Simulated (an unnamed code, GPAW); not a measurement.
# 2H-NbSSe under Y2NS2 MXene, AA in an electric field, part 2 of 4

How does 2H-NbSSe under Y2NS2 MXene, AA screen a perpendicular field?

GPAW 26.7.0 and the unnamed code; unnamed-code plane waves; layer without images along its normal, relaxation of atoms and in-plane cell, with D3(BJ) dispersion; PAW set soft_1 (the session's first sound run).

So far. Step 2 (Relaxing the atoms): The relaxation lowered the energy of the cell by 1.06 eV.

## (3) The slab's potential

The work function is the vacuum plateau of the electrostatic potential less the Fermi level; a dipole layer lets the two faces have plateaus of their own.

This step: GPAW, PAW setups; slab in vacuum (GPAW 26.7.0).

The cell differs from the one that the last finished run ended in (c 49.848 → 25.093 Å).

run.py reads:

```python
import json
import numpy as np
from ase import Atoms
from gpaw import GPAW, PW

slab = Atoms(
    ['Se', 'Nb', 'S', 'S', 'Y', 'N', 'Y', 'S'],
    positions=[
        [0.00000, 2.08581, 7.00000],
        [0.00000, -0.00000, 8.63638],
        [0.00000, 2.08581, 9.96372],
        [0.00000, 2.08581, 12.08061],
        [1.80636, 1.04290, 13.85289],
        [-0.00000, -0.00000, 14.94796],
        [0.00000, 2.08581, 16.63124],
        [1.80636, 1.04290, 18.09300]],
    cell=[[3.61272, 0.0, 0.0], [-1.80636, 3.12871, 0.0], [0.0, 0.0, 25.093]],
    pbc=[True, True, False])

slab.calc = GPAW(mode=PW(500), xc='PBE', kpts={'size': (9, 9, 1), 'gamma': True},
                 occupations={'name': 'fermi-dirac', 'width': 0.05}, nbands='160%',
                 convergence={'density': 1e-05}, maxiter=200,
                 poissonsolver={'dipolelayer': 'xy'},
                 symmetry={'tolerance': 1e-3}, txt='slab.txt')
result = {}
energy = slab.get_potential_energy()
fermi = slab.calc.get_fermi_level()
v = slab.calc.get_electrostatic_potential().mean((0, 1)) - fermi
n = slab.calc.get_pseudo_density().mean((0, 1))
L = slab.cell[2, 2]
z = np.arange(len(v)) * L / len(v)
low, high = slab.positions[:, 2].min(), slab.positions[:, 2].max()
below, above = np.interp([low - 4.8, high + 4.8], z, v)
slopes = [np.interp(x, z, np.gradient(v, z)) for x in (low - 4.8, high + 4.8)]
eps = np.array([[slab.calc.get_eigenvalues(k, s) for k in range(len(slab.calc.get_ibz_k_points()))]
                for s in range(slab.calc.get_number_of_spins())]) - fermi
top, bottom = eps[eps < 0].max(), eps[eps > 0].min()
dipole = slab.get_dipole_moment()[2]
print(f'energy {energy:.4f} eV, Fermi level {fermi:.4f} eV, dipole {dipole:.5f} e A')
print(f'potential 4.8 A off the faces, from the Fermi level: lower {below:.4f} eV, upper {above:.4f} eV')
print(f'slope of the potential there: lower {slopes[0]:.5f}, upper {slopes[1]:.5f} eV/A')
print(f'nearest levels on the mesh: {top:.4f} and {bottom:.4f} eV')
print('magnetic moment', round(slab.get_magnetic_moment(), 3))
result.update(energy=energy, fermi=fermi, dipole=dipole, below=below, above=above, slopes=slopes, edges=[top, bottom],
              z=z.tolist(), v=v.tolist(), n=n.tolist(), positions=slab.positions.tolist(),
              forces=slab.get_forces(apply_constraint=False).tolist(), moments=slab.get_magnetic_moments().tolist())
json.dump(result, open('result.json', 'w'))
```

Launch:

```sh
> OMP_NUM_THREADS=1 OPENBLAS_NUM_THREADS=1 python run.py
```

What it wrote:

```text
energy -53.1228 eV, Fermi level 1.4403 eV, dipole -0.09292 e A
potential 4.8 A off the faces, from the Fermi level: lower 5.1242 eV, upper 6.6141 eV
slope of the potential there: lower -0.00024, upper 0.00027 eV/A
nearest levels on the mesh: -0.2903 and 0.2983 eV
magnetic moment 0.0
```

This step gave:

| Property | Result |
| --- | --- |
| dipole along the normal | -0.09292 e·Å |
| levels nearest the Fermi level on the mesh | -0.2903, 0.2983 eV from the Fermi level |
| upper work function | 6.614 eV |
| lower work function | 5.124 eV |
| upper ionisation energy | 6.904 eV |

The electrostatic potential energy of an electron (without an applied field's), less the Fermi level, planar mean oscillates, so the rows of the table below give means over windows of 1.72 Å about each position, cut where the curve ends. Its maxima inside the range that stand out by 2 % of the span (Å: eV): 7.7: -4.71, 9.4: -8.45, 11.1: 1.47, 12.8: -3.24, 14.6: -7.33, 15.5: -1.29, 17.5: -5.09, 24.2: 6.61. Its minima: 7.0: -16.3, 8.6: -17.4, 9.9: -15.4, 12.1: -13.8, 13.8: -17.4, 14.9: -9.30, 16.6: -16.8, 18.0: -12.8.

Table of electrostatic potential energy of an electron (without an applied field's), less the Fermi level, planar mean by z; means over each step:

```
z (Å)  electrostatic potential energy of an electron (without an applied field's), less the Fermi level, planar mean (eV)
 0.86                                                                                                                5.21
 2.58                                                                                                                5.12
 4.30                                                                                                                5.09
 6.02                                                                                                             -0.0721
 7.74                                                                                                               -10.6
 9.46                                                                                                               -12.5
11.18                                                                                                               -2.94
12.90                                                                                                               -8.58
14.62                                                                                                               -9.43
16.34                                                                                                               -9.51
18.06                                                                                                               -6.00
19.78                                                                                                                6.09
21.50                                                                                                                6.61
23.22                                                                                                                6.61
24.94                                                                                                                6.53
```

The pseudo valence density, planar mean oscillates, so the rows of the table below give means over windows of 1 Å about each position, cut where the curve ends. Its maxima inside the range that stand out by 2 % of the span (Å: e/Å³): 6.7: 0.315, 7.4: 0.401, 8.6: 1.06, 12.5: 0.380, 13.9: 0.823, 16.7: 0.801. Its minima: 7.1: 0.208, 7.8: 0.373, 11.0: 0.159, 13.0: 0.266, 15.8: 0.246.

Pseudo valence density, planar mean against z; means over each step:

```
z (Å)  pseudo valence density, planar mean (e/Å³)
    3                                      2.6e-5
    4                                      4.4e-4
    5                                     0.00851
    6                                       0.131
    7                                       0.294
    8                                       0.539
    9                                       0.757
   10                                       0.373
   11                                       0.198
   12                                       0.334
   13                                       0.343
   14                                       0.684
   15                                       0.479
   16                                       0.401
   17                                       0.601
   18                                       0.367
   19                                       0.143
   20                                     0.00801
   21                                      3.1e-4
   22                                      1.3e-5
```

Force by atom:

```
atom  x (eV/Å)  y (eV/Å)  z (eV/Å)   size
 Se1     0.000     0.000    -0.081  0.081
 Nb2     0.000     0.000    -0.106  0.106
  S3     0.000     0.000    -0.097  0.097
  S4     0.000     0.000     0.084  0.084
  Y5     0.000     0.000     0.032  0.032
  N6     0.000     0.000    -0.028  0.028
  Y7     0.000     0.000     0.107  0.107
  S8     0.000     0.000     0.066  0.066
```

The layer is gapped, so the Fermi level lies somewhere inside the gap, set by smearing and numerics, and these work functions are no property of the material; the band edges below the vacuum level are. The potential is flat to 2.7e-4 eV/Å where it is read, so the vacuum is wide enough. The geometry is the other program's minimum (found with a dispersion term); here the largest force on a free atom is 0.11 eV/Å.

## (4) In a field

A uniform field along the normal polarises the slab; the atoms stay fixed, so this is the electronic response alone.

run.py, as its differences from that of step 3:

```diff
@@ -4,2 +4,3 @@
 from gpaw import GPAW, PW
+from gpaw.external import ConstantElectricField
 
@@ -23,2 +24,3 @@
                  poissonsolver={'dipolelayer': 'xy'},
+                 external=ConstantElectricField(-0.2, [0, 0, 1]),
                  symmetry={'tolerance': 1e-3}, txt='slab.txt')
```

What it wrote:

```text
energy -53.1569 eV, Fermi level 1.4945 eV, dipole -0.24877 e A
potential 4.8 A off the faces, from the Fermi level: lower 3.8117 eV, upper 7.7941 eV
slope of the potential there: lower -0.00028, upper 0.00019 eV/A
nearest levels on the mesh: -0.2765 and 0.2848 eV
magnetic moment 0.0
```

Numbers from this step:

```yaml
dipole_along_the_normal: -0.2488 e·Å
levels_nearest_the_fermi_level_on_the_mesh: -0.2765, 0.2848 eV from the Fermi level
potential_below_the_slab_the_applied_field_s_own_ramp_left_out: 3.812 eV from the Fermi level
potential_above_the_slab_the_applied_field_s_own_ramp_left_out: 7.794 eV from the Fermi level
```

Electrostatic potential energy of an electron (without an applied field's), less the Fermi level, planar mean against z:

```
z (Å)  electrostatic potential energy of an electron (without an applied field's), less the Fermi level, planar mean (eV)
  0.0                                                                                                                5.80
  0.5                                                                                                                3.81
  1.0                                                                                                                3.81
  1.5                                                                                                                3.81
  2.0                                                                                                                3.81
  2.5                                                                                                                3.81
  3.0                                                                                                                3.81
  3.5                                                                                                                3.81
  4.0                                                                                                                3.81
  4.5                                                                                                                3.79
  5.0                                                                                                                3.70
  5.5                                                                                                                3.32
  6.0                                                                                                                1.58
  6.5                                                                                                               -5.51
  7.0                                                                                                               -17.4
  7.5                                                                                                               -7.85
  8.0                                                                                                               -7.47
  8.5                                                                                                               -17.1
  9.0                                                                                                               -13.7
  9.5                                                                                                               -9.62
 10.0                                                                                                               -15.5
 10.5                                                                                                               -3.76
 11.0                                                                                                                1.08
 11.5                                                                                                               -2.04
 12.0                                                                                                               -13.3
 12.5                                                                                                               -6.32
 13.0                                                                                                               -3.90
 13.5                                                                                                               -12.5
 14.0                                                                                                               -16.0
 14.5                                                                                                               -7.38
 15.0                                                                                                               -8.26
 15.5                                                                                                              -0.861
 16.0                                                                                                               -5.08
 16.5                                                                                                               -15.2
 17.0                                                                                                               -10.7
 17.5                                                                                                               -4.33
 18.0                                                                                                               -11.5
 18.5                                                                                                               -2.25
 19.0                                                                                                                5.49
 19.5                                                                                                                7.33
 20.0                                                                                                                7.70
 20.5                                                                                                                7.77
 21.0                                                                                                                7.79
 21.5                                                                                                                7.79
 22.0                                                                                                                7.79
 22.5                                                                                                                7.79
 23.0                                                                                                                7.79
 23.5                                                                                                                7.79
 24.0                                                                                                                7.79
 24.5                                                                                                                7.79
 25.0                                                                                                                6.35
```

Force by atom:

```
atom  x (eV/Å)  y (eV/Å)  z (eV/Å)   size
 Se1     0.000     0.000    -0.086  0.086
 Nb2     0.000     0.000    -0.072  0.072
  S3     0.000     0.000    -0.158  0.158
  S4     0.000     0.000     0.133  0.133
  Y5     0.000     0.000    -0.027  0.027
  N6     0.000     0.000     0.035  0.035
  Y7     0.000     0.000     0.047  0.047
  S8     0.000     0.000     0.103  0.103
```

The dipole is now -0.249 e Å, against -0.093 in the run without a field.

(Continued in part 3 of 4.)

[Logs are printed without paths, hosts, clocks, repeated set-up lines and the standing remarks that a program may print on its own settings, such as how far it seeks lower states.]

[Hosts, paths, dates, database ids (printed as entryN), source tags and the programs' standing remarks are cut or masked in the printed files.]
